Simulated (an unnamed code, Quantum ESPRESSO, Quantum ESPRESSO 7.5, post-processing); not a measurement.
# Be chain with one bond drawn out by 0.6 Å: ballistic transmission

Wanted: the transmission near the Fermi level and the conductance of this junction: Be chain with one bond drawn out by 0.6 Å.

Program: Quantum ESPRESSO 7.5. Level of theory: plane-wave DFT, PBE, GBRV ultrasoft pseudopotentials (cross-check by the unnamed code with PAW datasets). Results are calculated unless marked as measured.

Report form: the programs' logs are mostly left out.

**1. The starting structure**

The cell holds 10 atoms: 10 Be. Cell: a = 7.500 Å, b = 7.500 Å, c = 22.100 Å, α = 90.0°, β = 90.0°, γ = 90.0°. Regions: left lead, 5 atoms (5 Be); right lead, 5 atoms (5 Be). Vacuum lies along a and b. The structure is stacked along c, and the current runs across the ab planes.

**2. SCF with pw.x**

One periodic cell holds a stretch of lead, the junction and more lead; the atoms stay as built.

scf.in reads:

```
&control
  prefix = 'scf'
  outdir = './out'
  pseudo_dir = './pseudo'
  calculation = 'scf'
  tprnfor = .true.
/
&system
  ibrav = 0
  nat = 10
  ntyp = 1
  ecutwfc = 34
  ecutrho = 170
  occupations = 'smearing'
  smearing = 'mv'
  degauss = 0.01
/
&electrons
  conv_thr = 1e-07
  mixing_beta = 0.25
  electron_maxstep = 120
  mixing_mode = 'local-TF'
/
ATOMIC_SPECIES
  Be  9.0122  be_pbe_v1.4.uspp.F.UPF
CELL_PARAMETERS angstrom
  7.50000000000000 0.00000000000000 0.00000000000000
  0.00000000000000 7.50000000000000 0.00000000000000
  0.00000000000000 0.00000000000000 22.10000000000000
ATOMIC_POSITIONS crystal
  Be  0.500000000000 0.500000000000 0.000000000000
  Be  0.500000000000 0.500000000000 0.097285067873
  Be  0.500000000000 0.500000000000 0.194570135747
  Be  0.500000000000 0.500000000000 0.291855203620
  Be  0.500000000000 0.500000000000 0.389140271493
  Be  0.500000000000 0.500000000000 0.513574660633
  Be  0.500000000000 0.500000000000 0.610859728507
  Be  0.500000000000 0.500000000000 0.708144796380
  Be  0.500000000000 0.500000000000 0.805429864253
  Be  0.500000000000 0.500000000000 0.902714932127
K_POINTS automatic
  1 1 3 0 0 0
```

Run with:

```console
$ OMP_NUM_THREADS=1 mpirun -n 2 pw.x -nk 1 -in scf.in > scf.out
```

Numbers from this step:

```
free energy  : -3818.5070 eV
Fermi energy : -2.407 eV
```

The run needed 17 iterations to bring the estimated error under 1e-07 Ry; the largest force on any atom, held or free, is 1.47 eV/Å.

**3. The open system**

prefixt takes both regions from one run: the lead from 0 to bdl, the scattering region from bdl to bds (units of alat). ikind = 1 puts the same lead on both sides. The program's T_tot counts both spins in a run without spin; the tables below give T per spin.

cond.in reads:

```
&inputcond
  outdir = './out'
  prefixt = 'scf'
  tran_file = 'cond.dat'
  bdl = 0.5733333333
  bds = 2.9466666667
  ikind = 1
  ewind = 4.0
  epsproj = 1e-05
  nz1 = 7
  energy0 = 2.0
  denergy = -0.1
/
1
  0.00000000 0.00000000 1.00000000
41
```

Run with:

```console
$ OMP_NUM_THREADS=1 mpirun -n 2 pwcond.x -in cond.in > cond.out
```

Numbers from this step:

| Quantity | Value |
| --- | --- |
| lead channels at the Fermi level, one spin | 0 |
| transmission at the Fermi level, one spin | 0 |
| conductance | 0 G₀ |

Per spin. The open channels by energy, zero at the Fermi level:

| energy (eV) | open channels |
| --- | --- |
| -2.00 | 1 |
| -1.80 | 1 |
| -1.60 | 1 |
| -1.40 | 1 |
| -1.20 | 1 |
| -1.00 | 1 |
| -0.90 | 1 |
| -0.70 | 1 |
| -0.50 | 1 |
| -0.30 | 1 |
| -0.10 | 0 |
| 0.00 | 0 |
| 0.10 | 0 |
| 0.30 | 2 |
| 0.50 | 2 |
| 0.70 | 2 |
| 0.90 | 2 |
| 1.00 | 2 |
| 1.20 | 2 |
| 1.40 | 2 |
| 1.60 | 2 |
| 1.80 | 2 |
| 2.00 | 2 |

Per spin. Table of transmission by energy, zero at the Fermi level:

energy (eV), transmission and a bar:
```
    -2.00       0.55 ###########
    -1.90       0.56 ############
    -1.80       0.57 ############
    -1.70       0.58 ############
    -1.60       0.59 ############
    -1.50       0.59 ############
    -1.40       0.60 #############
    -1.20       0.61 #############
    -1.10       0.62 #############
    -1.00       0.62 #############
    -0.90       0.62 #############
    -0.80       0.62 #############
    -0.70       0.61 #############
    -0.60       0.59 ############
    -0.50       0.56 ############
    -0.40       0.50 ##########
    -0.30       0.36 #######
    -0.20       0.00 
    -0.10       0.00 
     0.00       0.00 
     0.10       0.00 
     0.20       0.05 #
     0.30       0.18 ####
     0.40       0.33 #######
     0.50       0.48 ##########
     0.60       0.61 #############
     0.70       0.73 ###############
     0.80       0.84 #################
     0.90       0.93 ###################
     1.00       1.01 #####################
     1.10       1.08 #######################
     1.20       1.15 ########################
     1.40       1.26 ##########################
     1.50       1.30 ###########################
     1.60       1.33 ############################
     1.70       1.37 ############################
     1.80       1.39 #############################
     1.90       1.42 ##############################
     2.00       1.44 ##############################
```

At no point does T exceed the number of channels.

**4. Transmission with pwcond.x, with epsproj = 0.001**

A sensitivity test on the input.

cond.w.in, as its differences from the input of step 3:

```diff
@@ -3,3 +3,3 @@
   prefixt = 'scf'
-  tran_file = 'cond.dat'
+  tran_file = 'cond.w.dat'
   bdl = 0.5733333333
@@ -8,3 +8,3 @@
   ewind = 4.0
-  epsproj = 1e-05
+  epsproj = 0.001
   nz1 = 7
```

Run with:

```console
$ OMP_NUM_THREADS=1 mpirun -n 2 pwcond.x -in cond.w.in > cond.w.out
```

The changed values were drawn from a wide range, not chosen for quality; the comparison shows what they did here together.

Beside the run it was changed from:

| quantity | this run | unchanged run | difference |
| --- | --- | --- | --- |
| transmission at the Fermi level, one spin | 0 | 0 | 0 |
| lead channels at the Fermi level, one spin | 0 | 0 | 0 |

Over all energies T moves by up to 0.011, at -0.5 eV.

**5. The same in the unnamed code**

As a check, the same structure is run in the unnamed code.

Level of this step: plane-wave DFT, PBE, unnamed-code PAW (unnamed code).

input.yaml reads:

```yaml
crystal:
  lattice:
    - [7.5, 0.0, 0.0]
    - [0.0, 7.5, 0.0]
    - [0.0, 0.0, 22.1]
  atoms:
    - { symbol: Be, position: [0.5, 0.5, 0.0] }
    - { symbol: Be, position: [0.5, 0.5, 0.0972850679] }
    - { symbol: Be, position: [0.5, 0.5, 0.1945701357] }
    - { symbol: Be, position: [0.5, 0.5, 0.2918552036] }
    - { symbol: Be, position: [0.5, 0.5, 0.3891402715] }
    - { symbol: Be, position: [0.5, 0.5, 0.5135746606] }
    - { symbol: Be, position: [0.5, 0.5, 0.6108597285] }
    - { symbol: Be, position: [0.5, 0.5, 0.7081447964] }
    - { symbol: Be, position: [0.5, 0.5, 0.8054298643] }
    - { symbol: Be, position: [0.5, 0.5, 0.9027149321] }
kpoints:
  mp_grid: { grid: [1, 1, 4] }
hamiltonian:
  xc: pbe
scf:
  occupations: { method: fermi_dirac, width: 0.1 }
  convergence: { dr2_threshold: 1.0e-08 }
output:
  transmission:
    leads: [[0, 1]]
    e_range: [-2.0, 2.0]
    de: 0.05
    kmesh: [1, 1]
    reduced_basis: true
  write_potential: true
  write_density: true
  volumetric_format: npy
```

Run with:

```console
$ dft run input.yaml --threads 2 --pin off --max-ram 4096MiB --backend cpu --events-out ev --progress --plain --runs-dir out
```

The job ended after 50 s (2 threads; peak memory 0.96 GiB; 98 s of CPU time).

Read from the output:

```
free energy                                  : -903.3250 eV
energy at zero smearing                      : -903.2342 eV
smearing term TS                             : 0.1817 eV
Fermi energy                                 : -2.481 eV
symmetry operations                          : 16
step of the lead's Hamiltonian over a period : 19.4 meV
```

Per spin. Table of transmission by energy, zero at the Fermi level:

| energy (eV) | transmission |
| --- | --- |
| -2.00 | 0.576 |
| -1.85 | 0.590 |
| -1.70 | 0.604 |
| -1.60 | 0.613 |
| -1.45 | 0.626 |
| -1.30 | 0.640 |
| -1.15 | 0.656 |
| -1.05 | 0.668 |
| -0.90 | 0.692 |
| -0.75 | 0.725 |
| -0.60 | 0.777 |
| -0.50 | 0.826 |
| -0.35 | 0.930 |
| -0.25 | 0.997 |
| -0.20 | 0.977 |
| -0.05 | 0 |
| 0.00 | 0 |
| 0.05 | 0 |
| 0.20 | 0 |
| 0.30 | 1.96 |
| 0.35 | 1.24 |
| 0.50 | 0.891 |
| 0.60 | 0.904 |
| 0.75 | 0.989 |
| 0.90 | 1.09 |
| 1.05 | 1.18 |
| 1.15 | 1.23 |
| 1.30 | 1.30 |
| 1.45 | 1.35 |
| 1.60 | 1.40 |
| 1.70 | 1.42 |
| 1.85 | 1.46 |
| 2.00 | 1.49 |

Per spin. The open channels by energy, zero at the Fermi level:

energy (eV), open channels and a bar:
```
    -2.00       1.00 ###############
    -1.90       1.00 ###############
    -1.80       1.00 ###############
    -1.70       1.00 ###############
    -1.55       1.00 ###############
    -1.45       1.00 ###############
    -1.35       1.00 ###############
    -1.25       1.00 ###############
    -1.15       1.00 ###############
    -1.05       1.00 ###############
    -0.90       1.00 ###############
    -0.80       1.00 ###############
    -0.70       1.00 ###############
    -0.60       1.00 ###############
    -0.50       1.00 ###############
    -0.40       1.00 ###############
    -0.25       1.00 ###############
    -0.15       1.00 ###############
    -0.05       0.00 
     0.00       0.00 
     0.05       0.00 
     0.15       0.00 
     0.25       0.00 
     0.40       2.00 ##############################
     0.50       2.00 ##############################
     0.60       2.00 ##############################
     0.70       2.00 ##############################
     0.80       2.00 ##############################
     0.90       2.00 ##############################
     1.05       2.00 ##############################
     1.15       2.00 ##############################
     1.25       2.00 ##############################
     1.35       2.00 ##############################
     1.45       2.00 ##############################
     1.55       2.00 ##############################
     1.70       2.00 ##############################
     1.80       2.00 ##############################
     1.90       2.00 ##############################
     2.00       2.00 ##############################
```

**6. All levels side by side**

All levels:

| step | T at the Fermi level (per spin) | conductance (G0) | r.m.s. T(E) from the first | CPU time of the step (s) | peak memory (GiB) |
| --- | --- | --- | --- | --- | --- |
| unnamed code | 0 | - | 0 | 98.29 | 0.965 |
| pwcond | 0 | 0 | 0.3739 | - | - |
| pwcond, changed setting | 0 | 0 | 0.3759 | - | - |

Per spin. The transmission by energy, zero at the Fermi level:

| energy (eV) | unnamed code | pwcond | pwcond, changed setting |
| --- | --- | --- | --- |
| -2.00 | 0.576 | 0.551 | 0.540 |
| -1.80 | 0.595 | 0.571 | 0.562 |
| -1.60 | 0.613 | 0.587 | 0.579 |
| -1.40 | 0.631 | 0.601 | 0.592 |
| -1.20 | 0.650 | 0.612 | 0.603 |
| -1.00 | 0.675 | 0.619 | 0.609 |
| -0.90 | 0.692 | 0.619 | 0.609 |
| -0.70 | 0.740 | 0.607 | 0.596 |
| -0.50 | 0.826 | 0.559 | 0.548 |
| -0.30 | 0.969 | 0.356 | 0.352 |
| -0.20 | 0.977 | 0 | 0 |
| -0.10 | 0 | 0 | 0 |
| 0.00 | 0 | 0 | 0 |
| 0.10 | 0 | 0 | 0 |
| 0.30 | 1.96 | 0.180 | 0.177 |
| 0.50 | 0.891 | 0.477 | 0.473 |
| 0.70 | 0.957 | 0.733 | 0.731 |
| 0.90 | 1.09 | 0.928 | 0.926 |
| 1.00 | 1.15 | 1.01 | 1.01 |
| 1.20 | 1.25 | 1.15 | 1.15 |
| 1.40 | 1.33 | 1.26 | 1.25 |
| 1.60 | 1.40 | 1.33 | 1.33 |
| 1.80 | 1.45 | 1.39 | 1.39 |
| 2.00 | 1.49 | 1.44 | 1.44 |

**7. Summary of results**

```
conductance by pwcond, in doubt : 0 G₀
conductance by unnamed          : 0 G₀
```

pwcond (PBE, GBRV ultrasoft) gives 0 G₀ and the unnamed code (PAW) 0 G₀ a cell at the Fermi level; both codes find a gap in the lead at the Fermi level, so the value says nothing about the junction. No independent third code was run. In the second code the Fermi level lies in a gap of the lead, so a small shift of that gap decides the value. The geometry is as built, not relaxed, and the leads are short.

[Logs are printed without paths, hosts, clocks, repeated set-up lines and the standing remarks that a program may print on its own settings, such as how far it seeks lower states.]

[Hosts, paths, dates, database ids (printed as entryN), source tags and the programs' standing remarks are cut or masked in the printed files.]

[Maps of the electrostatic potential energy from the unnamed code leave out the sawtooth potential of an applied field or a dipole correction, so their vacuum need not be flat; planar profiles and work functions include it.]
